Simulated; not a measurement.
# GeF2 (model cell, started as CdI2 type): phonon inputs changed

Aim: a phonon run on GeF2 (model cell, started as CdI2 type) at the usual settings, then tests of other inputs against it.

Program: an electronic-structure code. Level of theory: DFT PBEsol, scalar-relativistic, plane waves, PAW. Results are calculated unless marked as measured.

The structure was built from a prototype and need not be the compound's stable phase.

### Step 1. Starting point

Symmetry: P-3m1, No. 164, trigonal system. Conventional cell: a = 3.538 Å, b = 3.538 Å, c = 4.809 Å, α = 90.00°, β = 90.00°, γ = 120.00°. Nearest to Ge lie 6 F at 2.26 Å. Nearest to F lie 3 Ge at 2.26 Å. Farther neighbours and most contacts between anions are not listed.

### Step 2. Linear response at the zone centre

The cell comes from relaxations at this level that are not shown. The zone centre comes first: it holds the modes that light can see, as far as symmetry allows. The response to a homogeneous field gives the Born charges and the dielectric tensor, and its change with displacement the Raman tensors.

Input file input.yaml:

```yaml
crystal:
  lattice:
    - [3.5375511125, 0.0, 0.0]
    - [-1.7687755563, 3.0636091306, 0.0]
    - [0.0, 0.0, 4.8089206362]
  atoms:
    - { symbol: Ge, position: [0.0, 0.0, 0.0] }
    - { symbol: F, position: [0.3333333333, 0.6666666667, 0.2018225846] }
    - { symbol: F, position: [0.6666666667, 0.3333333333, 0.7981774154] }
kpoints:
  mp_grid: { grid: [9, 9, 6] }
hamiltonian:
  xc: pbesol
scf:
  occupations: { method: fixed }
output:
  eigenvalues: true
phonons:
  method: dfpt
  dielectric: true
  rigid_motions: translations
  raman: true
```

Command:

```bash
$ dft run input.yaml --threads 4 --pin off --max-ram 7168MiB --backend cpu --events-out ev --progress --plain --runs-dir out
```

Numbers of over 12 decimals in the logs are rounded to 6 here.

Log:

```text
Engine: dft, x86_64-unknown-linux-gnu
Pseudopotentials: kind: paw
Pseudopotential: Ge, paw, valence charge 14, recommended cutoff 420 eV (normal), Ge.paw
Pseudopotential: F, paw, valence charge 7, recommended cutoff 420 eV (normal), F.paw
Functional definition: PBEsol
  exchange = pbesol_x
  correlation = pbesol_c
Crystal: 3 atoms, lattice volume = 52.118 Å³
Basis set: ecut = 420 eV, 995 PW (Γ), exchange–correlation on 48×48×72 points (8 copies of the dense FFT grid, shifted against one another)
Bands: 18, of which v1, the nominal top of the filled ones, is band 14 counted from 1 (13 counted from 0)
Symmetry: 12 space group operations
k-points: 140 of 486 (irreducible under 2 space group operations, time reversal used)
Non-local potential: Ge, projectors of the file, l = 0: 2, l = 1: 2, l = 2: 3, l = 3: 1
Non-local potential: F, projectors of the file, l = 0: 2, l = 1: 2, l = 2: 1
PAW form: soft (Blöchl's): semilocal exchange-correlation on the pseudo side does not see the compensation charge
PAW frozen core: Ge, regenerated for the run's functional, and the local potential with it (the file was generated under x = pbe(κ = 0.804, μ = 0.219515), c = pbe(β = 0.066725))
PAW frozen core: F, regenerated for the run's functional, and the local potential with it (the file was generated under x = pbe(κ = 0.804, μ = 0.219515), c = pbe(β = 0.066725))
PAW one-centre angular grid: Ge, 590 points (default); XC on 64 Gauss nodes
PAW one-centre angular grid: F, 110 points (default); XC on 64 Gauss nodes
Initial density: superposition of atomic densities (neutral atoms: chi_scale 0, normalization atom), corrected by the library's trained network
Initial wavefunctions: pseudopotential atomic-orbital guess
Functional: x = pbesol(κ = 0.804, μ = 0.123457), c = pbesol(β = 0.046)
SCF iter   1: F=—  HF=-5854.248183 eV  |F-HF|=—  |Δ(HF+E_count)|=         —  Δρ=9.04e-3  dr2=2.34e-2  ethr=1.77e-3  ⟨swp⟩=4.0  Hψ=10616  notcnv=0  defer=251
preconditioner: auto → Resta (q_TF=auto, 2.460 Å⁻¹)  ε∞=2.9  [insulator: Δε(μ)=2.121 eV  Ē_g=19.967 eV  n_scr=20 (ndim 8)  ℏωp=27.2 eV  f_vac=0.274  ε∞_Penn≈2.9]
SCF iter   2: F=—  HF=-5854.243574 eV  |F-HF|=—  |Δ(HF+E_count)|=   4.61e-3  Δρ=2.79e-3  dr2=2.23e-3  ethr=8.35e-5  ⟨swp⟩=2.1  Hψ=4871  notcnv=0  defer=272
SCF iter   3: F=—  HF=-5854.243382 eV  |F-HF|=—  |Δ(HF+E_count)|=   1.92e-4  Δρ=1.12e-3  dr2=2.50e-4  ethr=7.95e-6  ⟨swp⟩=2.0  Hψ=3617  notcnv=0  defer=272
SCF iter   4: F=—  HF=-5854.243823 eV  |F-HF|=—  |Δ(HF+E_count)|=   4.42e-4  Δρ=1.56e-4  dr2=1.14e-5  ethr=8.92e-7  ⟨swp⟩=2.0  Hψ=3788  notcnv=0  defer=272
SCF iter   5: F=—  HF=-5854.243843 eV  |F-HF|=—  |Δ(HF+E_count)|=   1.93e-5  Δρ=7.40e-5  dr2=2.72e-6  ethr=4.05e-8  ⟨swp⟩=2.0  Hψ=4472  notcnv=0  defer=140
SCF iter   6: F=—  HF=-5854.243850 eV  |F-HF|=—  |Δ(HF+E_count)|=   7.27e-6  Δρ=1.63e-5  dr2=1.30e-7  ethr=9.72e-9  ⟨swp⟩=2.0  Hψ=4480  notcnv=0  defer=138
SCF iter   7: F=—  HF=-5854.243850 eV  |F-HF|=—  |Δ(HF+E_count)|=   1.42e-7  Δρ=3.09e-6  dr2=4.40e-9  ethr=4.63e-10  ⟨swp⟩=2.0  Hψ=4480  notcnv=0  defer=139
SCF iter   8: F=—  HF=-5854.243850 eV  |F-HF|=—  |Δ(HF+E_count)|=   5.83e-9  Δρ=4.71e-7  dr2=1.09e-10  ethr=1.57e-11  ⟨swp⟩=2.0  Hψ=3526  notcnv=0  defer=139
SCF iter   9: F=-5854.243850 eV  HF=-5854.243850 eV  |F-HF|=8.19e-12  |Δ(HF+E_count)|=  1.24e-10  Δρ=1.27e-7  dr2=6.44e-12  ethr=1.00e-12  ⟨swp⟩=8.3  Hψ=13577  notcnv=0
SCF 1 converged in 9 iterations: F = -5854.243850 eV  dr2 = 6.44e-12
  greatest PAW one-centre occupation: 0.999 electrons in one spin orbital (limit 2), on the Ge atom at site 0 (counted from 0), in its partial waves of l = 2
NSCF: frozen V_eff on 4 k-points
DFPT response loops at Γ: preconditioner auto → none (the input reference at scf.mixing.eps_inf says where Resta's filter doesn't serve); β = 0.50; Broyden in place of MSR1
── the response to a field inside a basis, on 10×10×6 k-points: an SCF that follows is theirs, and a resumed run solves both again ──
Bands: 15, of which v1, the nominal top of the filled ones, is band 14 counted from 1 (13 counted from 0)
k-points: 165 of 600 (irreducible under 4 space group operations)
Initial density: handed on by an earlier stage of this run
Initial wavefunctions: pseudopotential atomic-orbital guess (no wavefunctions were taken with the density)
Eigensolver: Dense (165 Hₖ)
SCF iter   1: F=—  HF=-5854.245478 eV  |F-HF|=—  |Δ(HF+E_count)|=         —  Δρ=6.10e-4  dr2=3.32e-5  ethr=1.00e-1
preconditioner: auto → Resta (q_TF=auto, 2.460 Å⁻¹)  ε∞=3.4  [insulator: Δε(μ)=2.308 eV  Ē_g=17.454 eV  n_scr=20 (ndim 8)  ℏωp=27.2 eV  f_vac=0.276  ε∞_Penn≈3.4]
SCF iter   2: F=—  HF=-5854.245477 eV  |F-HF|=—  |Δ(HF+E_count)|=   1.63e-6  Δρ=2.55e-4  dr2=1.32e-5  ethr=1.19e-7
SCF iter   3: F=—  HF=-5854.245478 eV  |F-HF|=—  |Δ(HF+E_count)|=   1.05e-6  Δρ=1.28e-4  dr2=1.48e-6  ethr=4.71e-8
SCF iter   4: F=—  HF=-5854.245478 eV  |F-HF|=—  |Δ(HF+E_count)|=   4.08e-7  Δρ=5.45e-6  dr2=1.44e-8  ethr=5.29e-9
SCF iter   5: F=—  HF=-5854.245478 eV  |F-HF|=—  |Δ(HF+E_count)|=   7.67e-9  Δρ=3.25e-6  dr2=4.98e-9  ethr=5.15e-11
SCF iter   6: F=—  HF=-5854.245478 eV  |F-HF|=—  |Δ(HF+E_count)|=  4.99e-10  Δρ=1.13e-6  dr2=8.03e-10  ethr=1.78e-11
SCF iter   7: F=-5854.245478 eV  HF=-5854.245478 eV  |F-HF|=2.46e-11  |Δ(HF+E_count)|=  2.08e-10  Δρ=2.03e-7  dr2=4.16e-11  ethr=2.87e-12
SCF 1 converged in 7 iterations: F = -5854.245478 eV  dr2 = 4.16e-11
DFPT response loops at Γ: mixed as the last ones told, above
DFPT response loops at Γ: mixed as the last ones told, above
DFPT response loops at Γ: mixed as the last ones told, above
SCF converged after 9 iterations
Free energy (F): -5854.243850 eV
Harris-Foulkes:  -5854.243850 eV  (|F-HF|=8.19e-12)
Internal energy: -5854.243850 eV  (E = F + TS)
E sigma→0 (E₀):  -5854.243850 eV
Fermi energy:    2.706672 eV
--- Per-component energies (eV) ---
  E_band       = -305.680958
  E_kinetic    = 518.472489
  E_local      = -4163.161389  (includes V_loc(G=0)·N_el)
  E_nonlocal   = 559.731170
  E_hartree    = 1735.922432
  E_xc         = -230.926481
  E_vxc        = -265.396480  (∫ρ·V_xc dr)
  E_paw        = -2356.648287  (= ΣΔE_a)
  E_vpaw       = -427.176233  (= ΣTr[D̂ρ^β])
  E_aug_tail   = 0.004588  (compensation charges beyond the density's cutoff)
  E_ewald      = -1918.641194
  E_core_change = 1.002821  (= ΣΔE_core)
  E_smearing   = -0.000000  (= −TS)
  E_closure    = -0.000000  (closes the sum)
  Σ components = -5854.243850   (vs F -5854.243850, Δ=0.00e0)
--- Band table (eV; the first three rows and the last of 140) ---
  k-point 0: bands = [... 10 lower, -0.9692, -0.9692, -0.0928, 0.2574, 5.6498, 9.0985, 9.0985, 10.6482]
  k-point 1: bands = [... 10 lower, -0.9738, -0.9738, -0.3007, 0.5017, 5.4472, 9.0946, 9.0946, 11.1459]
  k-point 2: bands = [... 10 lower, -0.9852, -0.9852, -0.5206, 0.8041, 5.0820, 9.0869, 9.0869, 12.3401]
  k-point 139: bands = [... 10 lower, -1.1724, -0.4143, -0.2536, 2.3127, 6.7117, 7.8610, 9.3930, 12.5510]
--- Phonons (Γ-DFPT): 4 representative perturbations + reference, on 140 of 486 k-points (Σ response iterations 15) ---
  k mesh reduced under 2 symmetry operations, with k and −k counted as one. Each operation leaves every solved perturbation unchanged. A smaller set is not considered because the run solves the response to a homogeneous field
  ASR residual: 1.016e-4 → 0.000e0 eV/Å²; symmetrization residual: 3.691e-6 eV/Å²
  ASR residual per site (eV/Å²): 1.31e-5 1.02e-4 1.02e-4
  Γ frequencies (cm⁻¹): -164.24 -164.24 0.00 0.00 0.00 223.61 223.61 237.11 261.07
  ε∞ (high-frequency dielectric tensor):
        3.462666    -0.000000    -0.000000
       -0.000000     3.462666     0.000000
       -0.000000     0.000000     2.185743
  softest optical mode at Γ: -164.24 cm⁻¹; the repairs (sum rule, projections) moved no ω² at Γ by more than (1.39 cm⁻¹)²
  Born effective charges Z* (e; rows j = field, columns β = displacement):
    site 0:
         4.05507   -0.00000   -0.00000
        -0.00000    4.05507    0.00000
        -0.00000    0.00000    1.27229
    site 1:
        -2.02753    0.00000    0.00000
         0.00000   -2.02753   -0.00000
        -0.00000   -0.00000   -0.63614
    site 2:
        -2.02753    0.00000    0.00000
         0.00000   -2.02753   -0.00000
         0.00000   -0.00000   -0.63614
  Z* charge neutrality: 3.655e-5 e pre-enforcement
  k-mesh period / interband length: 31.8 Å / 1.11 Å = 28.63 at k = (0.0000, 0.4444, -0.1667), direct gap 4.056 eV — 14 or more, which is no proof of convergence
  Raman tensors (in the event stream and the table raman_tensors.tsv): an entry may err by 1.5e-2 Å², one of the second-order susceptibility by 1.5e-20 pm/V (basis, points and sum rule); their sum over the sites missed zero by 2.220e-16 Å² ahead of its enforcement
  optical modes at Γ without the LO–TO term, one row a degenerate level:
      ω (cm⁻¹)  modes    IR ((D/Å)²/amu)  static Raman (Å⁴/amu)  depolarisation
       -164.24      2            30.4148                 0.0000               —
        223.61      2             0.0000                 2.9586           0.750
        237.11      1             1.4970                 0.0000               —
        261.07      1             0.0000                14.0693           0.002
  optical modes at Γ + LO–TO along q̂ = [1.0000, 0.0000, 0.0000]:
      ω (cm⁻¹)  modes    IR ((D/Å)²/amu)  static Raman (Å⁴/amu)  depolarisation
       -164.24      1            15.2074                 0.0000               —
        223.61      2             0.0000                 2.9586           0.750
        237.11      1             1.4970                 0.0000               —
        261.07      1             0.0000                14.0693           0.002
        390.84      1            15.2074                 0.0000               —
  optical modes at Γ + LO–TO along q̂ = [0.0000, 1.0000, 0.0000]:
      ω (cm⁻¹)  modes    IR ((D/Å)²/amu)  static Raman (Å⁴/amu)  depolarisation
       -164.24      1            15.2074                 0.0000               —
        223.61      2             0.0000                 2.9586           0.750
        237.11      1             1.4970                 0.0000               —
        261.07      1             0.0000                14.0693           0.002
        390.84      1            15.2074                 0.0000               —
  optical modes at Γ + LO–TO along q̂ = [0.0000, 0.0000, 1.0000]:
      ω (cm⁻¹)  modes    IR ((D/Å)²/amu)  static Raman (Å⁴/amu)  depolarisation
       -164.24      2            30.4148                 0.0000               —
        223.61      2             0.0000                 2.9586           0.750
        261.07      1             0.0000                14.0693           0.002
        290.26      1             1.4970                 0.0000               —
```

Wall time 4 min (4 threads of AMD EPYC 7R13 (Zen 3), shared host); peak memory 2 GiB.

This step gave:

```
gap on the k-mesh                                       : 2.205 eV
volume per atom                                         : 17.37 Å³
sum-rule residual before enforcement                    : 1.02e-4 eV/Å²
miss of the charge sum rule                             : 3.66e-5 e
point group                                             : -3m
highest optical mode at the zone centre (no LO-TO term) : 261.1 cm⁻¹
lowest optical zone-centre mode                         : -164.2 cm⁻¹
mean high-frequency dielectric constant                 : 3.037
largest Born charge (third of the trace)                : 3.127 e
top of the zone-centre spectrum with the field          : 390.8 cm⁻¹
```

Without the LO-TO term. Patterns of degenerate modes are one choice out of their space. The modes at Γ (shares of kinetic energy by element, %) (negative means imaginary):

```
mode  frequency (cm⁻¹)  symmetry  Ge %  F %
   1            -164.2        Eu    34   66
   2            -164.2        Eu    34   66
   3               0.0  acoustic    66   34
   4               0.0  acoustic    66   34
   5               0.0  acoustic    66   34
   6             223.6        Eg     0  100
   7             223.6        Eg     0  100
   8             237.1       A2u    34   66
   9             261.1       A1g     0  100
```

Displacements in mode 1 (-164.2 cm⁻¹), the largest set to 1:
```
Ge1  0.52  0.00  0.00
F2  -1.00  0.00  0.00
F3  -1.00  0.00  0.00
```

Displacements in mode 7 (223.6 cm⁻¹), the largest set to 1:
```
Ge1  0.00  0.00  0.00
F2   1.00 -0.51  0.00
F3  -1.00  0.51  0.00
```

Before it was imposed, the acoustic sum rule was missed by 1.0e-4 eV/Å² and the charge sum rule by 3.7e-5 e. Small misses are needed for a sound result but don't prove that mesh and cutoff are converged. The lowest optical mode is imaginary, 164.2i cm⁻¹, so the energy falls along it.

### Step 3. Phonons on a q mesh

Stability and thermal properties need the whole zone. Linear response on a 3×3×2 q mesh gives force constants as far as a supercell of that size would, and the tensors from the zone-centre run are typed in so that the long-range dipole term is interpolated apart.

input.yaml, the sections that differ from step 2:

```yaml
phonons:
  method: dfpt
  qmesh: [3, 3, 2]
  temperatures: { t_max: 1000, t_step: 50 }
  qpath:
    path:
      - [[0.0, 0.0, 0.0], [0.5, 0.0, 0.0], [0.33333333, 0.33333333, 0.0], [0.0, 0.0, 0.0], [0.0, 0.0, 0.5], [0.5, 0.0, 0.5], [0.33333333, 0.33333333, 0.5], [0.0, 0.0, 0.5]]
      - [[0.5, 0.0, 0.5], [0.5, 0.0, 0.0]]
      - [[0.33333333, 0.33333333, 0.5], [0.33333333, 0.33333333, 0.0]]
    npoints: 10
  non_analytic_term:
    high_frequency_dielectric_tensor: [[3.4627, 0.0, 0.0], [0.0, 3.4627, 0.0], [0.0, 0.0, 2.1857]]
    born_effective_charges:
      - { species: Ge, tensor: [[4.0551, 0.0, 0.0], [0.0, 4.0551, 0.0], [0.0, 0.0, 1.2723]] }
      - { species: F, tensor: [[-2.0275, 0.0, 0.0], [0.0, -2.0275, 0.0], [0.0, 0.0, -0.6361]] }
      - { species: F, tensor: [[-2.0275, 0.0, 0.0], [0.0, -2.0275, 0.0], [0.0, 0.0, -0.6361]] }
    source: "zone-centre run at this cell"
# crystal, kpoints, hamiltonian, scf, output: as in step 2
```

Log:

```text
Warning: phonons: the dynamical matrix that this run interpolates holds no multipole term above the dipole-dipole one, and a site of this crystal is no centre of inversion, so its interpolated transverse optical and acoustic branches and sound speeds can stay off near Gamma, and the density of states and the thermodynamics with them. What a run solves at a wave vector of phonons.qpoints, Gamma apart, where the deck admits one, is free of this, and under fd what a larger phonons.supercell samples
[...]
Crystal: 3 atoms, lattice volume = 52.118 Å³
Basis set: ecut = 420 eV, 995 PW (Γ), exchange–correlation on 48×48×72 points (8 copies of the dense FFT grid, shifted against one another)
Bands: 18, of which v1, the nominal top of the filled ones, is band 14 counted from 1 (13 counted from 0)
Symmetry: 12 space group operations
k-points: 62 of 486
[...]
SCF iter   1: F=—  HF=-5854.248180 eV  |F-HF|=—  |Δ(HF+E_count)|=         —  Δρ=9.04e-3  dr2=2.34e-2  ethr=1.77e-3  ⟨swp⟩=4.0  Hψ=4714  notcnv=0  defer=108
[...]
SCF iter   9: F=-5854.243850 eV  HF=-5854.243850 eV  |F-HF|=9.09e-12  |Δ(HF+E_count)|=  1.06e-10  Δρ=1.16e-7  dr2=5.51e-12  ethr=1.00e-12  ⟨swp⟩=8.2  Hψ=5964  notcnv=0
SCF 1 converged in 9 iterations: F = -5854.243850 eV  dr2 = 5.51e-12
[...]
NSCF: frozen V_eff on 62 k-points
[...]
DFPT response loops at q = (0, 0, 0) (fractional): preconditioner auto → none (the input reference at scf.mixing.eps_inf says where Resta's filter doesn't serve); β = 0.50; Broyden in place of MSR1
[...]
WARN: phonons: 21 modes above zero would be rigid motions if what is in doubt were free, and are counted in the zero-point energy, free energy, entropy and heat capacity. With what each adds to F at 1000 K, by the weight of its row in the mesh: 1.74 cm⁻¹ (-0.000 eV; rigid weight 1.000, of which rotation 0.000), 1.74 cm⁻¹ (-0.000 eV; rigid weight 1.000, of which rotation 0.000), 2.88 cm⁻¹ (-0.000 eV; rigid weight 1.000, of which rotation 0.000), 3.44 cm⁻¹ (-0.000 eV; rigid weight 1.000, of which rotation 0.000), 3.44 cm⁻¹ (-0.000 eV; rigid weight 1.000, of which rotation 0.000), 5.03 cm⁻¹ (-0.000 eV; [rest of the remark cut]
SCF converged after 9 iterations
Free energy (F): -5854.243850 eV
[...]
Internal energy: -5854.243850 eV  (E = F + TS)
E sigma→0 (E₀):  -5854.243850 eV
Fermi energy:    2.706672 eV
[...]
--- Band table (eV; the first three rows and the last of 62) ---
  k-point 0: bands = [... 10 lower, -0.9692, -0.9692, -0.0928, 0.2574, 5.6498, 9.0985, 9.0985, 10.6482]
  k-point 1: bands = [... 10 lower, -0.9738, -0.9738, -0.3007, 0.5017, 5.4472, 9.0946, 9.0946, 11.1459]
  k-point 2: bands = [... 10 lower, -0.9852, -0.9852, -0.5206, 0.8041, 5.0820, 9.0869, 9.0869, 12.3401]
  k-point 61: bands = [... 10 lower, -1.5187, -0.2341, -0.2341, 2.7067, 7.4309, 8.4134, 8.4134, 13.1868]
--- Phonons (Γ-DFPT): 4 representative perturbations + reference (Σ response iterations 16) ---
  ASR residual: 9.033e-5 → 0.000e0 eV/Å²; symmetrization residual: 4.217e-6 eV/Å²
  ASR residual per site (eV/Å²): 1.29e-5 9.03e-5 9.03e-5
  Γ frequencies (cm⁻¹): -164.24 -164.24 0.00 0.00 0.00 223.61 223.61 237.11 261.07
--- Phonons (arbitrary-q DFPT): 6 irreducible q on the 3×3×2 mesh ---
  q = [0.0000, 0.0000, 0.0000] (star 1, of the zone-centre solve; hermiticity 1.64e-6, symmetrization 3.04e-10): -164.24 -164.24 -0.00 0.00 0.00 223.61 223.61 237.11 261.07
  q = [0.0000, 0.0000, -0.5000] (star 1, 4 solved perturbations in 404 linear systems a pass and spin channel, the states on 140 of 486 k-point pairs; hermiticity 1.01e-6, symmetrization 1.55e-9): -161.12 -161.12 8.50 8.50 12.98 221.66 221.66 260.45 290.61
  q = [0.0000, 0.3333, 0.0000] (star 6, 6 solved perturbations on 270 of 486 k-point pairs; hermiticity 7.12e-7, symmetrization 2.14e-9): -192.05 -133.57 62.28 85.72 139.04 180.79 210.70 268.66 361.22
[...]
sum rule: each row above includes the acoustic sum rule's correction from the zone centre's row sums; it moved no ω² by more than (1.14 cm⁻¹)²
  mesh force constants: q→R imaginary residual 2.50e-16; ASR residual 9.033e-5 → 0.000e0 eV/Å²; symmetrization residual 5.329e-15 eV/Å²
  interpolated dispersion: 94 rows × 9 modes
  density of states and harmonic sums: on the 21×21×14 q-mesh, interpolated from the force constants of a 3×3×2 supercell (with the dipole–dipole term of supplied tensors)
  largest difference from the sums on the solved wave vectors: F 1.21e-1 eV, S 1.70e-4 and C_V 4.89e-5 eV/K
  zero-point energy: 0.078611 eV/cell   skipped modes (ω ≤ 0): 1098, of them read as no rigid motion or as one in doubt: 1095 (1.820e0 modes/cell left out, lowest -218.25 cm⁻¹)   rigid motions above zero, counted: 21   left out of the sums: 2.02e-1 of the cell's modes: C_V's classical limit lies that fraction below 3 k_B per atom; for a crystal, a wire or a layer, F and S can be off by more, and a phonons.interpolated_qmesh denser along its periods is the remedy for the sampling
```

Elapsed: 1.8 min, on 4 threads; peak memory 0.91 GiB.

Numbers from this step:

```
sum-rule residual before enforcement                    : 9.03e-5 eV/Å²
lowest frequency on the path                            : -218.9 cm⁻¹
highest frequency on the path or at a solved wavevector : 390.8 cm⁻¹
lowest mode on the q mesh (acoustic modes at Γ apart)   : -194.9 cm⁻¹
```

Frequencies (cm⁻¹) solved at each irreducible wavevector; negative means imaginary. Frequencies by wavevector, by row:

```
q in reciprocal lattice units  star  mode 1  mode 2  mode 3  mode 4  mode 5  mode 6  mode 7  mode 8  mode 9
                        0 0 0     1  -164.2  -164.2       0       0       0   223.6   223.6   237.1   261.1
                     0 0 -0.5     1  -161.1  -161.1     8.5     8.5      13   221.7   221.7   260.4   290.6
                   0 0.3333 0     6  -192.1  -133.6    62.3    85.7     139   180.8   210.7   268.7   361.2
                0 0.3333 -0.5     6  -192.9  -133.6    67.6    84.2   129.7   182.6   227.9   249.4   335.5
              0.3333 0.3333 0     2  -194.9  -101.1  -101.1    58.4   148.3   148.3   233.6   233.6   340.8
           0.3333 0.3333 -0.5     2  -191.6   -86.4   -86.4      73   154.8   154.8   222.9   222.9   333.8
```

Symmetry leaves 6 wavevectors to solve. The lowest mode among them, the acoustic zeros apart, lies at q = (0.333, 0.333, 0) and is imaginary, 194.9i cm⁻¹, so the energy falls along it. Between them the interpolated path dips to 219i cm⁻¹.

[end of part 1 of 2]

[Logs are printed without paths, hosts, clocks, repeated set-up lines and the standing remarks that a program may print on its own settings, such as how far it seeks lower states.]

[Hosts, paths, dates, database ids (printed as entryN), source tags and the programs' standing remarks are cut or masked in the printed files.]
